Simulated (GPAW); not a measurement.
# ethene-1,2-dithiol between two Pd chains: relaxation, then transmission at several levels

Aim: the conductance of ethene-1,2-dithiol between two Pd chains after relaxation, and whether geometry, basis or functional moves it most.

Method: GPAW LCAO, PAW setups; relaxation of the junction within the symmetry of its start, lead ends held, in the first sound run; inputs show where later runs differ, in GPAW 26.7.0.

### 1. The structure

The cell holds 22 atoms: 16 Pd, 2 S, 2 H and 2 C. Cell: a = 9.444 Å, b = 9.000 Å, c = 44.421 Å, α = 90.0°, β = 90.0°, γ = 90.0°. Regions: left lead, 8 atoms (8 Pd); channel, 6 atoms (2 S, 2 H and 2 C); right lead, 8 atoms (8 Pd). Vacuum lies along a and b. The structure is stacked along c, and the current runs across the ab planes.

### 2. Relaxing the atoms

Transmission follows bond lengths closely, so the atoms between the held lead ends are relaxed first, within whatever symmetry the start has.

Contents of run.py:

```python
import json
from ase import Atoms
from ase.constraints import FixAtoms
from ase.optimize import BFGS
from gpaw import GPAW, FermiDirac

device = Atoms(
    ['Pd', 'Pd', 'Pd', 'Pd', 'Pd', 'Pd', 'Pd', 'Pd', 'S', 'H', 'C', 'C', 'H', 'S', 'Pd', 'Pd', 'Pd', 'Pd', 'Pd', 'Pd', 'Pd', 'Pd'],
    positions=[
        [4.72211, 4.50000, 1.25000],
        [4.72211, 4.50000, 3.75000],
        [4.72211, 4.50000, 6.25000],
        [4.72211, 4.50000, 8.75000],
        [4.72211, 4.50000, 11.25000],
        [4.72211, 4.50000, 13.75000],
        [4.72211, 4.50000, 16.25000],
        [4.72211, 4.50000, 18.75000],
        [3.25000, 4.50000, 20.62011],
        [6.03060, 4.50000, 21.39285],
        [4.05516, 4.50000, 22.15235],
        [5.38905, 4.50000, 22.26889],
        [3.41361, 4.50001, 23.02838],
        [6.19421, 4.50001, 23.80113],
        [4.72211, 4.50000, 25.67123],
        [4.72211, 4.50000, 28.17123],
        [4.72211, 4.50000, 30.67123],
        [4.72211, 4.50000, 33.17123],
        [4.72211, 4.50000, 35.67123],
        [4.72211, 4.50000, 38.17123],
        [4.72211, 4.50000, 40.67123],
        [4.72211, 4.50000, 43.17123]],
    cell=[[9.44421, 0.0, 0.0], [0.0, 9.0, 0.0], [0.0, 0.0, 44.42123]],
    pbc=True)

device.set_constraint(FixAtoms([0, 1, 2, 3, 4, 5, 6, 15, 16, 17, 18, 19, 20, 21]))
device.calc = GPAW(mode='lcao', basis='dzp', xc='PBE', h=0.18,
                   kpts={'size': (1, 1, 2), 'gamma': True},
                   symmetry={'tolerance': 1e-3, 'extra_ids': [1, 1, 1, 1, 1, 1, 1, 0, 0, 0, 0, 0, 0, 0, 0, 1, 1, 1, 1, 1, 1, 1]},
                   occupations=FermiDirac(0.1), maxiter=250,
                   mixer=dict(beta=0.1, nmaxold=8, weight=100.0),
                   convergence=dict(density=0.0001), txt='relax.txt')
path = []
opt = BFGS(device, maxstep=0.15)
opt.attach(lambda: path.append((device.get_potential_energy(), device.positions.tolist(), device.get_forces().tolist())))
relaxed = bool(opt.run(fmax=0.05, steps=50))
json.dump(dict(relaxed=relaxed, path=path, positions=device.positions.tolist(), moments=device.get_magnetic_moments().tolist(),
               forces=device.get_forces(apply_constraint=False).tolist()), open('result.json', 'w'))
```

Started as:

```
$ OMP_NUM_THREADS=1 OPENBLAS_NUM_THREADS=1 python run.py
```

The log of the run:

```text
Step          Energy          fmax
BFGS:    0      -44.671482        3.118247
BFGS:    1      -44.857485        0.935284
BFGS:    2      -44.908770        0.709397
BFGS:    3      -44.956758        0.522541
BFGS:    4      -44.967607        0.398388
BFGS:    5      -44.977753        0.224724
BFGS:    6      -44.984551        0.202396
BFGS:    7      -44.989085        0.186627
BFGS:    8      -44.993303        0.200778
BFGS:    9      -44.998969        0.286960
BFGS:   10      -45.002707        0.264663
BFGS:   11      -45.009315        0.295544
BFGS:   12      -45.015777        0.398876
BFGS:   13      -45.023495        0.414583
BFGS:   14      -45.086830        0.455750
BFGS:   15      -45.129032        0.557634
[...]
BFGS:   22      -45.247328        0.142607
BFGS:   23      -45.215317        1.235428
BFGS:   24      -45.253051        0.256297
BFGS:   25      -45.257421        0.154157
BFGS:   26      -45.258594        0.124992
BFGS:   27      -45.250914        0.212254
BFGS:   28      -45.259912        0.083668
BFGS:   29      -45.260022        0.045164
```

The job ended after 87 min (1 thread of Arm Neoverse V1, shared host; peak memory 2.4 GiB).

Relaxation path (22 of 30):

```csv
step,energy less that of the first step (eV),largest force (eV/Å)
1,0.0000,3.1182
2,-0.1934,0.9353
4,-0.3002,0.5225
5,-0.3119,0.3984
7,-0.3295,0.2024
8,-0.3341,0.1866
9,-0.3378,0.2008
11,-0.3456,0.2647
12,-0.3514,0.2955
13,-0.3577,0.3989
15,-0.4353,0.4557
16,-0.4787,0.5576
18,-0.5493,0.4406
19,-0.5676,0.3005
20,-0.5798,0.2222
22,-0.5821,0.1620
23,-0.5842,0.1426
24,-0.5520,1.2354
26,-0.5931,0.1542
27,-0.5940,0.1250
29,-0.5944,0.0837
30,-0.5945,0.0452
```

The atoms that moved most (Å):

```csv
atom,dx,dy,dz,length
Pd8,0.821,0.000,-0.001,0.821
Pd15,-0.821,0.000,0.001,0.821
S14,-0.565,0.000,0.448,0.721
S9,0.565,0.000,-0.448,0.721
H13,-0.240,0.000,-0.568,0.616
H10,0.240,0.000,0.568,0.616
C12,-0.058,0.000,0.293,0.298
C11,0.058,0.000,-0.293,0.298
```

The relaxation lowered the energy of the cell by 0.594 eV (energies extrapolated to zero smearing; the optimiser's log prints free energies). The largest force left on a free atom is 0.045 eV/Å.

### 3. GPAW, dzp

Localised orbitals split the wire into layers that couple to their neighbours alone, which is what the Green's function method needs; double zeta with polarisation is the usual level for numbers.

This step: GPAW LCAO, PAW setups; Landauer transmission from Green's functions with principal layers (ASE), zero bias (GPAW 26.7.0).

Contents of run.py:

```python
import json
import numpy as np
from ase import Atoms
from ase.transport.calculators import TransportCalculator
from gpaw import GPAW, FermiDirac
from gpaw.lcao.tools import get_lcao_hamiltonian
from scipy.linalg import eigh

# The junction with lead layers at both ends, along the third cell vector
device = Atoms(
    ['Pd', 'Pd', 'Pd', 'Pd', 'Pd', 'Pd', 'Pd', 'Pd', 'S', 'H', 'C', 'C', 'H', 'S', 'Pd', 'Pd', 'Pd', 'Pd', 'Pd', 'Pd', 'Pd', 'Pd'],
    positions=[
        [4.72211, 4.50000, 1.25000],
        [4.72211, 4.50000, 3.75000],
        [4.72211, 4.50000, 6.25000],
        [4.72211, 4.50000, 8.75000],
        [4.72211, 4.50000, 11.25000],
        [4.72211, 4.50000, 13.75000],
        [4.72211, 4.50000, 16.25000],
        [5.54285, 4.50000, 18.74941],
        [3.81485, 4.50000, 20.17167],
        [6.27046, 4.50000, 21.96065],
        [4.11281, 4.50000, 21.85965],
        [5.33140, 4.50000, 22.56159],
        [3.17375, 4.50001, 22.46058],
        [5.62936, 4.50001, 24.24957],
        [3.90137, 4.50000, 25.67182],
        [4.72211, 4.50000, 28.17123],
        [4.72211, 4.50000, 30.67123],
        [4.72211, 4.50000, 33.17123],
        [4.72211, 4.50000, 35.67123],
        [4.72211, 4.50000, 38.17123],
        [4.72211, 4.50000, 40.67123],
        [4.72211, 4.50000, 43.17123]],
    cell=[[9.44421, 0.0, 0.0], [0.0, 9.0, 0.0], [0.0, 0.0, 44.42123]],
    pbc=True)

# One principal layer of the lead: the first 5 atoms of the device
lead = Atoms(
    ['Pd', 'Pd', 'Pd', 'Pd', 'Pd'],
    positions=[
        [4.72211, 4.50000, 1.25000],
        [4.72211, 4.50000, 3.75000],
        [4.72211, 4.50000, 6.25000],
        [4.72211, 4.50000, 8.75000],
        [4.72211, 4.50000, 11.25000]],
    cell=[[9.44421, 0.0, 0.0], [0.0, 9.0, 0.0], [0.0, 0.0, 12.5]],
    pbc=True)

settings = dict(mode='lcao', basis='dzp', xc='PBE', h=0.2,
                occupations=FermiDirac(0.1), maxiter=250,
                mixer=dict(beta=0.1, nmaxold=8, weight=100.0),
                convergence=dict(density=0.0001))
energies = np.arange(-2, 2 + 1e-9, 0.025)
eta = 0.0001
n1, n2 = 1, 1
# k and -k transmit alike, so half of the mesh across the current serves
mesh = [(i, j) for i in range(n1) for j in range(n2) if (i, j) <= (-i % n1, -j % n2)]
weights = np.array([1 if (i, j) == (-i % n1, -j % n2) else 2 for i, j in mesh]) / (n1 * n2)


def ground_state(atoms, size, txt):
    atoms.calc = GPAW(kpts={'size': size, 'gamma': True}, symmetry={'tolerance': 1e-3}, txt=txt, **settings)
    atoms.get_potential_energy()
    return atoms.calc.get_fermi_level()


def blocks(atoms, fermi, points, nz, cells):
    """H - E_F S and S between cell 0 and the cells above it, at each point across the current."""
    kz = np.arange(nz) / nz
    calc = atoms.calc.fixed_density(kpts=[(*k, z) for k in points for z in kz], symmetry='off', txt=None)
    H, S = get_lcao_hamiltonian(calc)
    H = (H - fermi * S).reshape(len(H), len(points), nz, *S.shape[1:])
    S = S.reshape(H.shape[1:])
    phases = [np.exp(-2j * np.pi * kz * R) / nz for R in cells]
    return [(np.einsum('skzij,z->ksij', H, p), np.einsum('kzij,z->kij', S, p)) for p in phases]


def pair(a, b):
    return np.block([[a, b], [b.T.conj(), a]])


def count_channels(h, s, cells, nk=240):
    """Half the number of times that the lead's bands cross each energy, unfolded to its shortest repeat."""
    b = len(h) // cells
    bands = []
    for k in (np.arange(nk + 1) + 0.5) / nk:
        hk, sk = h[:b, :b].copy(), s[:b, :b].copy()
        for R in range(1, cells):
            phase, block = np.exp(2j * np.pi * k * R), slice(R * b, (R + 1) * b)
            hk += h[:b, block] * phase + (h[:b, block] * phase).T.conj()
            sk += s[:b, block] * phase + (s[:b, block] * phase).T.conj()
        w, u = eigh(sk)
        x = u[:, w > 1e-5] / w[w > 1e-5]**0.5  # drop near-dependent combinations
        bands.append(np.r_[eigh(x.T.conj() @ hk @ x, eigvals_only=True), [1e9] * (w <= 1e-5).sum()])
    below = np.array(bands)[:, :, None] < energies
    return (below[1:] != below[:-1]).sum((0, 1)) / 2


fermi_lead = ground_state(lead, (1, 1, 9), 'lead.txt')
fermi_device = ground_state(device, (1, 1, 2), 'device.txt')
T, channels, eigen, tail, misfit, shifts = [], [], [], 0.0, 0.0, []
for first in range(0, len(mesh), 229):
    points = [(i / n1, j / n2) for i, j in mesh[first:first + 229]]
    (H0k, S0k), (H1k, S1k), (H2k, _) = blocks(lead, fermi_lead, points, 5, range(3))
    [(Hk, Sk)] = blocks(device, fermi_device, points, 2, [0])
    tail = max(tail, abs(H2k).max())
    for H0, S0, H1, S1, H, S in zip(H0k, S0k, H1k, S1k, Hk, Sk):
        n = len(S0)
        # Shift the lead onto the potential of the device's first layer
        shift = ((H[:, 0, 0] - H0[:, 0, 0]) / S0[0, 0]).real.mean()
        shifts.append(shift)
        misfit = max(misfit, abs(H[:, :n, :n] - H0 - shift * S0).max())
        Tk, Ck, Ek = [], [], []
        for s in range(len(H)):
            t = s % len(H0)  # a lead without moments serves both spins
            h1, s1 = pair(H0[t] + shift * S0, H1[t] + shift * S1), pair(S0, S1)
            leads = dict(h1=h1, s1=s1, energies=energies, eta=eta, eta1=eta, eta2=eta)
            calc = TransportCalculator(h=H[s], s=S, eigenchannels=3, **leads)
            Tk.append(calc.get_transmission())
            Ek.append(np.sort(calc.eigenchannels_ne, axis=0)[::-1])
            Ck.append(count_channels(h1, s1, 10))
        T.append(Tk)
        channels.append(Ck)
        eigen.append(Ek)
T, channels = np.array(T), np.array(channels)
mean, open_channels = np.einsum('kse,k->se', T, weights), np.einsum('kse,k->se', channels, weights)

print(f'basis functions: device {len(S)}, principal layer {n}')
print(f'Fermi level: lead {fermi_lead:.4f} eV, device {fermi_device:.4f} eV; lead shifted by {np.mean(shifts):.4f} eV')
print(f'largest coupling past the next layer {tail:.2e} eV, largest misfit of the first layer {misfit:.3f} eV')
print('  E-E_F (eV)   ' + 'T (one spin)  channels')
for e, t, c in zip(energies, mean.T, open_channels.T):
    print(f'{e:10.3f}  ', *[f'{x:11.4e}' for x in t], *[f'{x:9.4f}' for x in c])

kT = 8.617333e-5 * 300
fine = np.linspace(energies[0], energies[-1], 4001)
both = np.exp(np.interp(fine, energies, np.log(np.maximum(mean.sum(0) * 2 / len(mean), 1e-30))))
fermi = lambda mu: 1 / (1 + np.exp(np.clip((fine - mu) / kT, -200, 200)))
slope = fermi(0) * (1 - fermi(0)) / kT
G = np.trapezoid(both * slope, fine) / 2
seebeck = -np.trapezoid(both * slope * fine, fine) / (2 * G * 300) * 1e6
print(f'conductance at 300 K: {G:.5g} G0 a cell; thermopower {seebeck:.4g} uV/K')
bias = [0.1, 0.2, 0.5, 1.0, 1.5, 2.0]
current = [38.74 * np.trapezoid(both * (fermi(V / 2) - fermi(-V / 2)), fine) for V in bias]
for V, I in zip(bias, current):
    print(f'current from the zero-bias T(E) at {V} V: {I:.5g} uA')
zero = abs(energies).argmin()
json.dump(dict(energies=energies.tolist(), T=mean.tolist(), channels=open_channels.tolist(), G=G, seebeck=seebeck,
               bias=bias, current=current, tail=tail, misfit=misfit, shift=np.mean(shifts), n_device=len(S), n_lead=n,
               fermi=[fermi_lead, fermi_device], energy=device.get_potential_energy(),
               moments=device.get_magnetic_moments().tolist(), mesh=mesh, weights=weights.tolist(),
               T_k=T[:, :, zero].tolist(), eigen=np.array(eigen[0]).tolist()), open('result.json', 'w'))
```

The log of the run:

```text
basis functions: device 494, principal layer 135
Fermi level: lead -4.0676 eV, device -3.9031 eV; lead shifted by -0.0022 eV
largest coupling past the next layer 1.07e-04 eV, largest misfit of the first layer 0.022 eV
  E-E_F (eV)   T (one spin)  channels
    -2.000    1.0205e-01    3.0000
    -1.975    1.2492e-01    3.0000
    -1.950    1.7393e-01    3.0000
    -1.925    3.1439e-01    3.0000
    -1.900    8.0948e-01    3.0000
    -1.875    9.4585e-01    3.0000
    -1.850    4.7542e-01    3.0000
    -1.825    3.1678e-01    3.0000
    -1.800    2.6400e-01    3.0000
    -1.775    2.4681e-01    3.0000
    -1.750    2.4510e-01    3.0000
    -1.725    2.5174e-01    3.0000
    -1.700    2.6369e-01    3.0000
    -1.675    2.7941e-01    3.0000
    -1.650    2.9795e-01    3.0000
    -1.625    3.1855e-01    3.0000
[...]
1.825    8.8907e-03    1.0000
     1.850    1.0027e-02    1.0000
     1.875    1.1237e-02    1.0000
     1.900    1.2518e-02    1.0000
     1.925    1.3869e-02    1.0000
     1.950    1.5285e-02    1.0000
     1.975    1.6763e-02    1.0000
     2.000    1.8299e-02    1.0000
conductance at 300 K: 0.15579 G0 a cell; thermopower -13.94 uV/K
current from the zero-bias T(E) at 0.1 V: 1.1912 uA
current from the zero-bias T(E) at 0.2 V: 2.2497 uA
current from the zero-bias T(E) at 0.5 V: 3.9606 uA
current from the zero-bias T(E) at 1.0 V: 7.0553 uA
current from the zero-bias T(E) at 1.5 V: 10.19 uA
current from the zero-bias T(E) at 2.0 V: 11.936 uA
```

It took 6 min on 1 thread; peak memory 1.9 GiB.

This step gave:

| Item | Value |
| --- | --- |
| conductance | 0.1558 G₀ |
| largest coupling past the next principal layer | 1.07e-4 eV |
| largest misfit of the first principal layer | 0.02170 eV |
| shift that aligns the lead | -0.002171 eV |
| basis functions of the junction | 494 |
| basis functions of a principal layer | 135 |
| transmission at the Fermi level (one spin) | 0.1586 |
| open channels of the lead at the Fermi level (one spin) | 4 |

One spin. The transmission, zone mean by energy, zero at the Fermi level:

```csv
energy (eV),"transmission, zone mean"
-2.000,0.102
-1.900,0.809
-1.875,0.946
-1.800,0.264
-1.700,0.264
-1.600,0.340
-1.500,0.420
-1.450,0.436
-1.400,0.420
-1.300,0.286
-1.200,0.131
-1.100,0.131
-1.075,0.753
-1.000,0.0474
-0.900,0.0716
-0.800,0.105
-0.700,0.129
-0.600,0.142
-0.500,0.280
-0.475,0.508
-0.400,0.0998
-0.300,0.0814
-0.200,0.0880
-0.100,0.113
0.000,0.159
0.075,0.194
0.100,0.173
0.200,0.0211
0.300,0.0152
0.400,0.0123
0.500,0.0103
0.600,0.00865
0.700,0.00711
0.800,0.00563
0.900,0.00419
1.000,0.00286
1.100,0.00168
1.200,7.4e-4
1.300,1.4e-4
1.400,2.7e-5
1.500,5.7e-4
1.600,0.00194
1.700,0.00432
1.800,0.00783
1.900,0.0125
2.000,0.0183
```

Crossings of the lead's bands, unfolded to its shortest repeat. Table of open channels, zone mean by energy, zero at the Fermi level:

```csv
energy (eV),"open channels, zone mean"
-2.000,3
-1.900,3
-1.800,3
-1.700,3
-1.600,3
-1.500,3
-1.400,3
-1.300,3
-1.200,3
-1.100,3
-1.000,5
-0.900,5
-0.800,5
-0.700,5
-0.600,5
-0.500,5
-0.400,4
-0.300,4
-0.200,4
-0.100,4
0.000,4
0.100,4
0.200,1
0.300,1
0.400,1
0.500,1
0.600,1
0.700,1
0.800,1
0.900,1
1.000,1
1.100,1
1.200,1
1.300,1
1.400,1
1.500,1
1.600,1
1.700,1
1.800,1
1.900,1
2.000,1
```

Not self-consistent under bias; the bias window is split evenly. The current through one cell, from the zero-bias transmission by bias:

```csv
bias (V),"current through one cell, from the zero-bias transmission (μA)"
0.100,1.19
0.200,2.25
0.500,3.96
1.000,7.06
1.500,10.2
2.000,11.9
```

Table of transmission of the three most open eigenchannels by energy, zero at the Fermi level:

```csv
energy (eV),channel 1,channel 2,channel 3
-2.000,0.0796,0.0202,0.00233
-1.900,0.702,0.105,0.00294
-1.800,0.145,0.116,0.00360
-1.700,0.206,0.0529,0.00432
-1.600,0.291,0.0447,0.00510
-1.500,0.370,0.0438,0.00599
-1.400,0.373,0.0399,0.00699
-1.300,0.246,0.0319,0.00808
-1.200,0.0949,0.0273,0.00921
-1.100,0.0964,0.0242,0.0107
-1.000,0.0238,0.0186,0.00481
-0.900,0.0572,0.0101,0.00381
-0.800,0.0849,0.0124,0.00799
-0.700,0.0845,0.0307,0.0140
-0.600,0.0589,0.0453,0.0373
-0.500,0.202,0.0469,0.0311
-0.400,0.0581,0.0313,0.0102
-0.300,0.0599,0.0129,0.00839
-0.200,0.0604,0.0234,0.00390
-0.100,0.0632,0.0474,0.00208
0.000,0.0927,0.0647,0.00107
0.100,0.114,0.0581,3.1e-4
0.200,0.0211,6.6e-9,3.1e-11
0.300,0.0152,6.7e-9,0
0.400,0.0123,6.8e-9,0
0.500,0.0103,6.9e-9,0
0.600,0.00865,6.9e-9,0
0.700,0.00711,7.0e-9,0
0.800,0.00563,7.1e-9,0
0.900,0.00419,7.2e-9,0
1.000,0.00286,7.3e-9,0
1.100,0.00168,7.4e-9,0
1.200,7.4e-4,7.6e-9,0
1.300,1.4e-4,8.2e-9,0
1.400,2.7e-5,5.2e-9,0
1.500,5.7e-4,6.8e-9,0
1.600,0.00194,7.0e-9,0
1.700,0.00432,7.1e-9,0
1.800,0.00783,7.1e-9,0
1.900,0.0125,7.0e-9,0
2.000,0.0183,6.9e-9,0
```

Couplings past the next layer reach 1.1e-4 eV, small enough to drop; the matrix elements of the cell's first layer differ from the bulk lead's by up to 0.022 eV. That layer keeps its own values in the calculation, and only beyond it is the lead taken as perfect. The Fermi levels of lead and junction count from different zeros of potential, one for each periodic cell; with both set to zero, the small remaining shift is what aligns them. By hand: G = 0.1558 × 77.48 μS = 12.1 μS, a resistance of 82.8 kΩ; at 0.1 V a linear junction would pass 1.21 μA, and the integral over the bias window gives 1.19 μA.

(Part 1 of 3 ends here.)

[Logs are printed without paths, hosts, clocks, repeated set-up lines and the standing remarks that a program may print on its own settings, such as how far it seeks lower states.]

[Hosts, paths, dates, database ids (printed as entryN), source tags and the programs' standing remarks are cut or masked in the printed files.]
